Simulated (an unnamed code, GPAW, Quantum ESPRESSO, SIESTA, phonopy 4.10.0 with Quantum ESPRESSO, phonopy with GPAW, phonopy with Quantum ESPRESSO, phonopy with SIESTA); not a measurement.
# TaInS3 (Pm-3m): frozen phonons in the unit cell

Aim: the zone-centre modes of TaInS3 (Pm-3m) from the forces on displaced atoms, in more than one program.

Program: Quantum ESPRESSO 7.5. Level of theory: DFT LDA, plane waves, GBRV ultrasoft pseudopotentials (first level). Results are calculated unless marked as measured.

The structure was built from a prototype and need not be the compound's stable phase.

### 1. The structure

The structure is cubic, space group Pm-3m (No. 221). The conventional cell has a = 4.861 Å, b = 4.861 Å, c = 4.861 Å, α = 90.00°, β = 90.00°, γ = 90.00°. In has 12 S at 3.44 Å nearest. Nearest to Ta lie 6 S at 2.43 Å. Nearest to S lie 2 Ta at 2.43 Å. Farther neighbours and most contacts between anions are not listed.

### 2. A first look

A cheap run with smearing and empty bands tells whether the crystal has a gap, which sets the smearing width and the k meshes later on.

This step: DFT LDA, scalar-relativistic, plane waves, PAW; PAW set soft_1 (unnamed code).

Contents of input.yaml:

```yaml
crystal:
  lattice:
    - [4.8608, 0.0, 0.0]
    - [0.0, 4.8608, 0.0]
    - [0.0, 0.0, 4.8608]
  atoms:
    - { symbol: In, position: [0.0, 0.0, 0.0] }
    - { symbol: Ta, position: [0.5, 0.5, 0.5] }
    - { symbol: S, position: [0.5, 0.5, 0.0] }
    - { symbol: S, position: [0.5, 0.0, 0.5] }
    - { symbol: S, position: [0.0, 0.5, 0.5] }
kpoints:
  mp_grid: { grid: [4, 4, 4] }
hamiltonian:
  xc: lda
  pseudopotentials: { kind: paw, paw: { folder: soft_1 }, xc_functional: pbe }
scf:
  occupations: { method: gaussian, width: 0.1 }
output:
  forces: true
  stress: true
  eigenvalues: true
```

Launch:

```sh
> dft run input.yaml --threads 4 --pin off --max-ram 9216MiB --backend cpu --events-out ev --progress --plain --runs-dir out
```

Numbers of over 12 decimals in the logs are rounded to 6 here.

The log of the run:

```text
Engine: dft, aarch64-unknown-linux-gnu
Pseudopotentials: kind: paw
Pseudopotential: In, paw, valence charge 13, recommended cutoff 420 eV (normal), soft_1/In.paw
Pseudopotential: Ta, paw, valence charge 13, recommended cutoff 420 eV (normal), soft_1/Ta.paw
Pseudopotential: S, paw, valence charge 6, recommended cutoff 420 eV (normal), soft_1/S.paw
Functional definition: SPW92
  exchange = slater_x
  correlation = pw_c
Crystal: 5 atoms, lattice volume = 114.848 Å³
Basis set: ecut = 420 eV, 2205 PW (Γ)
Bands: 27, of which v1, the nominal top of the filled ones, is band 22 counted from 1 (21 counted from 0)
Symmetry: 48 space group operations
Space group: Pm-3m (ITA 221), of the structure as read, at distance tolerance 4.9e-5 Å
k-points: 10 of 64
Non-local potential: In, projectors of the file, l = 0: 2, l = 1: 2, l = 2: 2, l = 3: 1
Non-local potential: Ta, projectors of the file, l = 0: 3, l = 1: 2, l = 2: 2, l = 3: 1
[...]
--- Forces (eV/Å), atoms counted from 1 ---
  atom   1  In    -0.00000000     0.00000000     0.00000000
  atom   2  Ta     0.00000000    -0.00000000    -0.00000000
  atom   3  S     -0.00000000    -0.00000000    -0.00000000
  atom   4  S      0.00000000    -0.00000000     0.00000000
  atom   5  S      0.00000000    -0.00000000     0.00000000
  max |Σ_I F_I| component: 1.36e-29 eV/Å
--- Stress (GPa, compression-positive) ---
       -6.187623       0.000000       0.000000
       -0.000000      -6.187623       0.000000
        0.000000       0.000000      -6.187623
  P = ⅓ Tr σ = -6.1876 GPa (-61.876 kbar)
--- Band table (eV; the first three rows and the last of 10) ---
  k-point 0: bands = [... 18 lower, 6.1263, 6.5601, 6.5601, 6.5601, 6.9720, 6.9720, 6.9720, 9.4063, ... 1 higher]
  k-point 1: bands = [... 18 lower, 5.9003, 6.3858, 6.4745, 6.4745, 6.9963, 8.5601, 8.5601, 9.4256, ... 1 higher]
  k-point 2: bands = [... 18 lower, 5.6994, 6.5475, 6.5475, 7.0211, 7.3994, 9.4002, 9.4404, 9.6788, ... 1 higher]
  k-point 9: bands = [... 18 lower, 4.0367, 7.4422, 7.4422, 7.4422, 9.7689, 9.7689, 9.7689, 13.3378, ... 1 higher]
[key lines of the parts left out:]
SCF converged after 7 iterations
Free energy (F): -17752.039765 eV
Fermi energy:    7.369719 eV
```

It took 0.66 s on 4 threads of Arm Neoverse V2, shared host; peak memory 0.37 GiB.

Numbers from this step:

```yaml
pressure: -6.188 GPa
volume_per_atom: 22.97 Å³
gap_on_the_k_mesh: 0 eV
```

No gap opens on this mesh, so smearing is kept; the start stands at -6.2 GPa.

### 3. The level's own cell, Quantum ESPRESSO LDA

A level has its own equilibrium cell, which is sought here; levels that aren't relaxed below take the first one's cell. Plane waves with GBRV ultrasoft potentials: the basis doesn't move with the atoms and converges with the cutoff.

This step: DFT LDA, plane waves, GBRV ultrasoft pseudopotentials (Quantum ESPRESSO 7.5).

Contents of relax.py:

```python
import os
import numpy as np
from ase.io import read, write
from ase.calculators.espresso import Espresso, EspressoProfile
from ase.constraints import FixSymmetry
from ase.optimize import BFGS
from ase.filters import FrechetCellFilter

def calculator(label):
    return Espresso(profile=EspressoProfile(command='mpirun -n 4 pw.x -nk 4', pseudo_dir=os.path.abspath('pseudo')), directory=label,
                    pseudopotentials={'In': 'In.upf', 'Ta': 'Ta.upf', 'S': 'S.upf'}, kpts=(8, 8, 8),
                    input_data=dict(ecutwfc=54.0, ecutrho=324.0, occupations='smearing', smearing='fd', degauss=0.00735, conv_thr=1e-10,
                                    mixing_beta=0.7, electron_maxstep=200, tprnfor=True, tstress=True))

atoms = read('POSCAR')
atoms.set_constraint(FixSymmetry(atoms, symprec=1e-3))
atoms.calc = calculator('relax')
opt = BFGS(FrechetCellFilter(atoms), trajectory='relax.traj')
if not opt.run(fmax=0.002, steps=80):
    raise RuntimeError('relaxation not converged')
print('cell', atoms.cell.cellpar().round(4), 'volume per atom', round(atoms.get_volume() / len(atoms), 4))
```

Contents of POSCAR:

```
In Ta S 
 1.0000000000000000
     4.8608000000000002    0.0000000000000000    0.0000000000000000
     0.0000000000000000    4.8608000000000002    0.0000000000000000
     0.0000000000000000    0.0000000000000000    4.8608000000000002
 In  Ta  S  
   1   1   3
Direct
  0.0000000000000000  0.0000000000000000  0.0000000000000000
  0.5000000000000000  0.5000000000000000  0.5000000000000000
  0.5000000000000000  0.5000000000000000  0.0000000000000000
  0.5000000000000000  0.0000000000000000  0.5000000000000000
  0.0000000000000000  0.5000000000000000  0.5000000000000000
```

Launch:

```sh
> python relax.py
```

The log of the run:

```text
[clock times left out]
Step          Energy          fmax
BFGS:    0    -4728.190538        0.800818
BFGS:    1    -4728.216481        0.721340
BFGS:    2    -4728.320597        0.061895
BFGS:    3    -4728.321427        0.004213
BFGS:    4    -4728.321426        0.000020
cell [ 4.7573  4.7573  4.7573 90.     90.     90.    ] volume per atom 21.5337
```

Step by step:

```csv
step,energy less that of the first step (eV),volume (Å³)
1,0.0000,114.85
2,-0.0259,114.06
3,-0.1301,107.17
4,-0.1309,107.70
5,-0.1309,107.67
```

```csv
"conventional cell, symmetrised",before,after,change
a (Å),4.861,4.757,-2.1 %
b (Å),4.861,4.757,-2.1 %
c (Å),4.861,4.757,-2.1 %
volume (Å³/atom),22.97,21.53,-6.3 %
```

The relaxed structure:

```xyz
5
Lattice="4.7573 0.0000 0.0000 0.0000 4.7573 0.0000 0.0000 0.0000 4.7573" Properties=species:S:1:pos:R:3 pbc="T T T"
In    0.0000    0.0000    0.0000
Ta    2.3787    2.3787    2.3787
S     2.3787    2.3787    0.0000
S     2.3787    0.0000    2.3787
S     0.0000    2.3787    2.3787
```

Numbers from this step:

| Property | Result |
| --- | --- |
| volume per atom | 21.53 Å³ |

The cutoff is raised for this step, since the stress converges more slowly than the forces and a low one would shrink the cell.

### 4. Displaced cells, Quantum ESPRESSO LDA (own cell)

At the zone centre all cells move alike, so single atoms of the unit cell are moved, by 0.02 Å along the few directions that symmetry leaves unlike.

Contents of forces.py:

```python
import os
import numpy as np
from ase.io import read, write
from ase.calculators.espresso import Espresso, EspressoProfile
from glob import glob

def calculator(label):
    return Espresso(profile=EspressoProfile(command='mpirun -n 4 pw.x -nk 4', pseudo_dir=os.path.abspath('pseudo')), directory=label,
                    pseudopotentials={'In': 'In.upf', 'Ta': 'Ta.upf', 'S': 'S.upf'}, kpts=(8, 8, 8),
                    input_data=dict(ecutwfc=40.0, ecutrho=240.0, occupations='smearing', smearing='fd', degauss=0.00735, conv_thr=1e-10,
                                    mixing_beta=0.7, electron_maxstep=200, tprnfor=True, tstress=False))

forces = []
for name in sorted(glob('POSCAR-*')):
    atoms = read(name, format='vasp')
    atoms.calc = calculator(name.replace('POSCAR', 'disp'))
    forces.append(atoms.get_forces())
    print(name, 'energy', round(atoms.get_potential_energy(), 6), 'eV  largest force', round(float(abs(forces[-1]).max()), 5), 'eV/A', flush=True)
np.save('forces.npy', np.array(forces))
```

Contents of POSCAR:

```
In Ta S 
 1.0000000000000000
     4.7573236000000012    0.0000000000000000    0.0000000000000000
     0.0000000000000000    4.7573236000000012    0.0000000000000000
     0.0000000000000000    0.0000000000000000    4.7573236000000012
 In  Ta  S  
   1   1   3
Direct
  0.0000000000000000  0.0000000000000000  0.0000000000000000
  0.5000000000000000  0.5000000000000000  0.5000000000000000
  0.5000000000000000  0.5000000000000000  0.0000000000000000
  0.5000000000000000  0.0000000000000000  0.5000000000000000
  0.0000000000000000  0.5000000000000000  0.5000000000000000
```

Contents of displace.py:

```python
import phonopy
from phonopy.interface.calculator import read_crystal_structure, write_supercells_with_displacements

cell, info = read_crystal_structure('POSCAR', interface_mode='vasp')
ph = phonopy.Phonopy(cell, supercell_matrix=[1, 1, 1], primitive_matrix='P')
ph.generate_displacements(distance=0.02)
write_supercells_with_displacements('vasp', ph.supercell, ph.supercells_with_displacements)
ph.save('phonopy_disp.yaml')
print(len(ph.supercells_with_displacements), 'displaced supercells of', len(ph.supercell), 'atoms')
```

Launch:

```sh
> python displace.py
> python forces.py
```

The log of the run:

```text
POSCAR-001 energy -4728.225329 eV  largest force 0.00591 eV/A
POSCAR-002 energy -4728.224313 eV  largest force 0.13006 eV/A
POSCAR-003 energy -4728.223841 eV  largest force 0.18139 eV/A
```

The largest force components lie between 0.0059 and 0.18 eV/Å. The forces are taken at 40 Ry, well under the cutoff of the relaxation, so they carry a larger basis error.

### 5. Force constants by phonopy, Quantum ESPRESSO LDA (own cell)

Forces over shifts give the constants, symmetry fills in the rest, and the drift of the forces is removed so that the acoustic modes vanish at Γ.

Contents of phonons.py:

```python
import numpy as np
import phonopy

ph = phonopy.load('phonopy_disp.yaml', produce_fc=False, is_nac=False)
f = np.load('forces.npy')
ph.forces = f - f.mean(axis=1, keepdims=True)
ph.produce_force_constants()
ph.symmetrize_force_constants()
ph.run_qpoints([[0, 0, 0]])
print('THz', np.round(ph.qpoints.frequencies[0], 3))
ph.set_irreps([0, 0, 0], degeneracy_tolerance=0.05)
ph.show_irreps()
```

Launch:

```sh
> python phonons.py
```

The log of the run:

```text
THz [-0.829 -0.829 -0.829 -0.     0.     0.     2.154  2.154  2.154  3.013
  3.013  3.013 10.669 10.669 10.669]

-------------------------------
  Irreducible representations
-------------------------------
q-point: [0. 0. 0.]
Point group: m-3m
Point group at q-point: m-3m

Original rotation matrices:

     1         2         3         4         5         6
 --------  --------  --------  --------  --------  --------
  1  0  0  -1  0  0   0 -1  0   0  1  0  -1  0  0   1  0  0
  0  1  0   0 -1  0   1  0  0  -1  0  0   0 -1  0   0  1  0
  0  0  1   0  0 -1   0  0  1   0  0 -1   0  0  1   0  0 -1

     7         8         9        10        11        12
 --------  --------  --------  --------  --------  --------
  0  1  0   0 -1  0   1  0  0  -1  0  0   0 -1  0   0  1  0
 -1  0  0   1  0  0   0 -1  0   0  1  0  -1  0  0   1  0  0
  0  0  1   0  0 -1   0  0 -1   0  0  1   0  0 -1   0  0  1

    13        14        15        16        17        18
 --------  --------  --------  --------  --------  --------
 -1  0  0   1  0  0   0  1  0   0 -1  0   0  0  1   0  0 -1
  0  1  0   0 -1  0   1  0  0  -1  0  0   1  0  0  -1  0  0
  0  0 -1   0  0  1   0  0 -1   0  0  1   0  1  0   0 -1  0

    19        20        21        22        23        24
 --------  --------  --------  --------  --------  --------
  0  0  1   0  0 -1   0  0  1   0  0 -1   0  0  1   0  0 -1
  0 -1  0   0  1  0  -1  0  0   1  0  0   0  1  0   0 -1  0
  1  0  0  -1  0  0   0 -1  0   0  1  0  -1  0  0   1  0  0

    25        26        27        28        29        30
 --------  --------  --------  --------  --------  --------
  0  0 -1   0  0  1   0  0 -1   0  0  1   0  0 -1   0  0  1
  1  0  0  -1  0  0   0 -1  0   0  1  0  -1  0  0   1  0  0
  0 -1  0   0  1  0  -1  0  0   1  0  0   0  1  0   0 -1  0

    31        32        33        34        35        36
 --------  --------  --------  --------  --------  --------
  0  0 -1   0  0  1   0  1  0   0 -1  0   1  0  0  -1  0  0
[...]
37        38        39        40        41        42
 --------  --------  --------  --------  --------  --------
[...]
43        44        45        46        47        48
 --------  --------  --------  --------  --------  --------
[...]
Transformation matrix:

 1.000  0.000  0.000
 0.000  1.000  0.000
 0.000  0.000  1.000

Rotation matrices after transformation matrix:

     E         i        C4        S4       C4^2       sgh
 --------  --------  --------  --------  --------  --------
[...]
C4        S4       C4^2       sgh       C2        sgd
 --------  --------  --------  --------  --------  --------
[...]
C4^2       sgh       C2        sgd       C3        S6
 --------  --------  --------  --------  --------  --------
[...]
C2        sgd       C3        S6        C4        S4
 --------  --------  --------  --------  --------  --------
[...]
C3        S6        C2        sgd       C3        S6
 --------  --------  --------  --------  --------  --------
[...]
C4        S4        C3        S6        C4        S4
 --------  --------  --------  --------  --------  --------
[...]
0  1  0   0 -1  0   0  0  1   0  0 -1   0  0  1   0  0 -1
  1  0  0  -1  0  0   1  0  0  -1  0  0   0 -1  0   0  1  0

    C3        S6        C2        sgd       C3        S6
 --------  --------  --------  --------  --------  --------
  0 -1  0   0  1  0  -1  0  0   1  0  0   0 -1  0   0  1  0
  0  0  1   0  0 -1   0  0  1   0  0 -1   0  0 -1   0  0  1
 -1  0  0   1  0  0   0  1  0   0 -1  0   1  0  0  -1  0  0

    C2        sgd       C3        S6        C4        S4
 --------  --------  --------  --------  --------  --------
 -1  0  0   1  0  0   0  1  0   0 -1  0   1  0  0  -1  0  0
  0  0 -1   0  0  1   0  0 -1   0  0  1   0  0 -1   0  0  1
  0 -1  0   0  1  0  -1  0  0   1  0  0   0  1  0   0 -1  0

Character table:

  1 (  -0.829): T1u
    ( 3,   0.0) ( 3, 180.0) ( 1,   0.0) ( 1, 180.0) ( 1, 180.0) ( 1,   0.0)
    ( 1,   0.0) ( 1, 180.0) ( 1, 180.0) ( 1,   0.0) ( 1, 180.0) ( 1,   0.0)
    ( 1, 180.0) ( 1,   0.0) ( 1, 180.0) ( 1,   0.0) ( 0,   0.0) ( 0,   0.0)
    ( 1, 180.0) ( 1,   0.0) ( 0,   0.0) ( 0,   0.0) ( 1,   0.0) ( 1, 180.0)
    ( 0,   0.0) ( 0,   0.0) ( 1, 180.0) ( 1,   0.0) ( 0,   0.0) ( 0,   0.0)
    ( 1,   0.0) ( 1, 180.0) ( 0,   0.0) ( 0,   0.0) ( 1,   0.0) ( 1, 180.0)
    ( 0,   0.0) ( 0,   0.0) ( 1, 180.0) ( 1,   0.0) ( 0,   0.0) ( 0,   0.0)
    ( 1, 180.0) ( 1,   0.0) ( 0,   0.0) ( 0,   0.0) ( 1,   0.0) ( 1, 180.0)

  4 (  -0.000): T1u
    ( 3,   0.0) ( 3, 180.0) ( 1,   0.0) ( 1, 180.0) ( 1, 180.0) ( 1,   0.0)
    ( 1,   0.0) ( 1, 180.0) ( 1, 180.0) ( 1,   0.0) ( 1, 180.0) ( 1,   0.0)
    ( 1, 180.0) ( 1,   0.0) ( 1, 180.0) ( 1,   0.0) ( 0,   0.0) ( 0,   0.0)
    ( 1, 180.0) ( 1,   0.0) ( 0,   0.0) ( 0,   0.0) ( 1,   0.0) ( 1, 180.0)
    ( 0,   0.0) ( 0,   0.0) ( 1, 180.0) ( 1,   0.0) ( 0,   0.0) ( 0,   0.0)
    ( 1,   0.0) ( 1, 180.0) ( 0,   0.0) ( 0,   0.0) ( 1,   0.0) ( 1, 180.0)
    ( 0,   0.0) ( 0,   0.0) ( 1, 180.0) ( 1,   0.0) ( 0,   0.0) ( 0,   0.0)
    ( 1, 180.0) ( 1,   0.0) ( 0,   0.0) ( 0,   0.0) ( 1,   0.0) ( 1, 180.0)

  7 (   2.154): T1u
[...]
10 (   3.013): T2u
[...]
13 (  10.669): T1u
    ( 3,   0.0) ( 3, 180.0) ( 1,   0.0) ( 1, 180.0) ( 1, 180.0) ( 1,   0.0)
    ( 1,   0.0) ( 1, 180.0) ( 1, 180.0) ( 1,   0.0) ( 1, 180.0) ( 1,   0.0)
    ( 1, 180.0) ( 1,   0.0) ( 1, 180.0) ( 1,   0.0) ( 0,   0.0) ( 0,   0.0)
    ( 1, 180.0) ( 1,   0.0) ( 0,   0.0) ( 0,   0.0) ( 1,   0.0) ( 1, 180.0)
    ( 0,   0.0) ( 0,   0.0) ( 1, 180.0) ( 1,   0.0) ( 0,   0.0) ( 0,   0.0)
    ( 1,   0.0) ( 1, 180.0) ( 0,   0.0) ( 0,   0.0) ( 1,   0.0) ( 1, 180.0)
    ( 0,   0.0) ( 0,   0.0) ( 1, 180.0) ( 1,   0.0) ( 0,   0.0) ( 0,   0.0)
    ( 1, 180.0) ( 1,   0.0) ( 0,   0.0) ( 0,   0.0) ( 1,   0.0) ( 1, 180.0)
```

Numbers from this step:

```
highest optical zone-centre mode (no LO-TO term) : 355.9 cm⁻¹
lowest optical zone-centre mode                  : -27.66 cm⁻¹
```

No LO-TO term; unit eigenvectors of the mass-weighted matrix. Modes at Γ, with each element's share of the kinetic energy (negative means imaginary):

```csv
mode,frequency (cm⁻¹),symmetry,In %,Ta %,S %
1,-27.7,T1u,64,6,29
2,-27.7,T1u,64,6,29
3,-27.7,T1u,64,6,29
4,0.0,T1u,29,46,25
5,0.0,T1u,29,46,25
6,0.0,T1u,29,46,25
7,71.8,T1u,6,44,50
8,71.8,T1u,6,44,50
9,71.8,T1u,6,44,50
10,100.5,T2u,0,0,100
11,100.5,T2u,0,0,100
12,100.5,T2u,0,0,100
13,355.9,T1u,0,4,96
14,355.9,T1u,0,4,96
15,355.9,T1u,0,4,96
```

Displacements in mode 2 (-27.7 cm⁻¹), the largest set to 1:
```
In1  0.00 -0.59  1.00
Ta2  0.00  0.15 -0.25
S3   0.00  0.48 -0.52
S4   0.00  0.31 -0.82
S5   0.00  0.48 -0.82
```

Displacements in mode 14 (355.9 cm⁻¹), the largest set to 1:
```
In1  0.00  0.00  0.00
Ta2  0.00 -0.06 -0.09
S3   0.00 -0.18  1.00
S4   0.00  0.71 -0.25
S5   0.00 -0.18 -0.25
```

The lowest optical mode at Γ is imaginary, 28i cm⁻¹.

### 6. Relaxing the cell, GPAW LDA

A level has its own equilibrium cell, which is sought here; levels that aren't relaxed below take the first one's cell. Plane waves don't move with the atoms and converge with the cutoff; the PAW setups add fixed atomic parts.

This step: DFT LDA, scalar-relativistic, plane waves, GPAW PAW setups (GPAW 26.7.0).

Contents of relax.py:

```python
import os
import numpy as np
from ase.io import read, write
from gpaw import GPAW, PW, FermiDirac
from ase.constraints import FixSymmetry
from ase.optimize import BFGS
from ase.filters import FrechetCellFilter

def calculator(label):
    return GPAW(mode=PW(650), xc='LDA', kpts={'size': (8, 8, 8), 'gamma': True}, occupations=FermiDirac(0.1),
                convergence={'forces': 1e-4, 'density': 1e-7}, maxiter=200, txt=label + '.txt')

atoms = read('POSCAR')
atoms.set_constraint(FixSymmetry(atoms, symprec=1e-3))
atoms.calc = calculator('relax')
opt = BFGS(FrechetCellFilter(atoms), trajectory='relax.traj')
if not opt.run(fmax=0.002, steps=80):
    raise RuntimeError('relaxation not converged')
print('cell', atoms.cell.cellpar().round(4), 'volume per atom', round(atoms.get_volume() / len(atoms), 4))
```

POSCAR is that of step 4.

Launch:

```sh
> mpirun -n 4 gpaw python relax.py
```

The log of the run:

```text
[clock times left out]
Step          Energy          fmax
BFGS:    0      -31.393058        0.019157
BFGS:    1      -31.393069        0.016974
BFGS:    2      -31.393069        0.000022
cell [ 4.755  4.755  4.755 90.    90.    90.   ] volume per atom 21.5027
cell [ 4.755  4.755  4.755 90.    90.    90.   ] volume per atom 21.5027
cell [ 4.755  4.755  4.755 90.    90.    90.   ] volume per atom 21.5027
cell [ 4.755  4.755  4.755 90.    90.    90.   ] volume per atom 21.5027
```

Little changed from the start: no atom moved by 0.005 Å and no cell edge by 0.1 %.

Numbers from this step:

```
volume per atom : 21.50 Å³
```

Its volume is 0.1 % below that of the first level. The cutoff is raised for this step, since the stress converges more slowly than the forces and a low one would shrink the cell.

### 7. Displaced cells, GPAW LDA (own cell)

Contents of forces.py:

```python
import os
import numpy as np
from ase.io import read, write
from gpaw import GPAW, PW, FermiDirac
from glob import glob
from ase.parallel import parprint, world

def calculator(label):
    return GPAW(mode=PW(500), xc='LDA', kpts={'size': (8, 8, 8), 'gamma': True}, occupations=FermiDirac(0.1),
                convergence={'forces': 1e-4, 'density': 1e-7}, maxiter=200, txt=label + '.txt')

forces = []
for name in sorted(glob('POSCAR-*')):
    atoms = read(name, format='vasp')
    atoms.calc = calculator(name.replace('POSCAR', 'disp'))
    forces.append(atoms.get_forces())
    parprint(name, 'energy', round(atoms.get_potential_energy(), 6), 'eV  largest force', round(float(abs(forces[-1]).max()), 5), 'eV/A', flush=True)
if world.rank == 0:
    np.save('forces.npy', np.array(forces))
```

Contents of POSCAR:

```
In Ta S 
 1.0000000000000000
     4.7550388000000021    0.0000000000000000    0.0000000000000000
     0.0000000000000000    4.7550388000000021    0.0000000000000000
     0.0000000000000000    0.0000000000000000    4.7550388000000021
 In  Ta  S  
   1   1   3
Direct
  0.0000000000000000  0.0000000000000000  0.0000000000000000
  0.4999999999999999  0.4999999999999999  0.4999999999999999
  0.4999999999999999  0.4999999999999999  0.0000000000000000
  0.4999999999999999  0.0000000000000000  0.4999999999999999
  0.0000000000000000  0.4999999999999999  0.4999999999999999
```

displace.py is that of step 4.

Launch:

```sh
> python displace.py
> mpirun -n 4 gpaw python forces.py
```

The log of the run:

```text
POSCAR-001 energy -31.329271 eV  largest force 0.00597 eV/A
POSCAR-002 energy -31.328549 eV  largest force 0.12241 eV/A
POSCAR-003 energy -31.327893 eV  largest force 0.17632 eV/A
```

Numbers from this step:

- net force left over, by displaced cell: 7.00e-5, 1.00e-5, 0 eV/Å

The largest force components lie between 0.0060 and 0.18 eV/Å.

(Part 1 of 2 ends here.)

[Host names and launcher messages were left out of these logs when they were recorded.]

[Logs are printed without paths, hosts, clocks, repeated set-up lines and the standing remarks that a program may print on its own settings, such as how far it seeks lower states.]

[Hosts, paths, dates, database ids (printed as entryN), source tags and the programs' standing remarks are cut or masked in the printed files.]
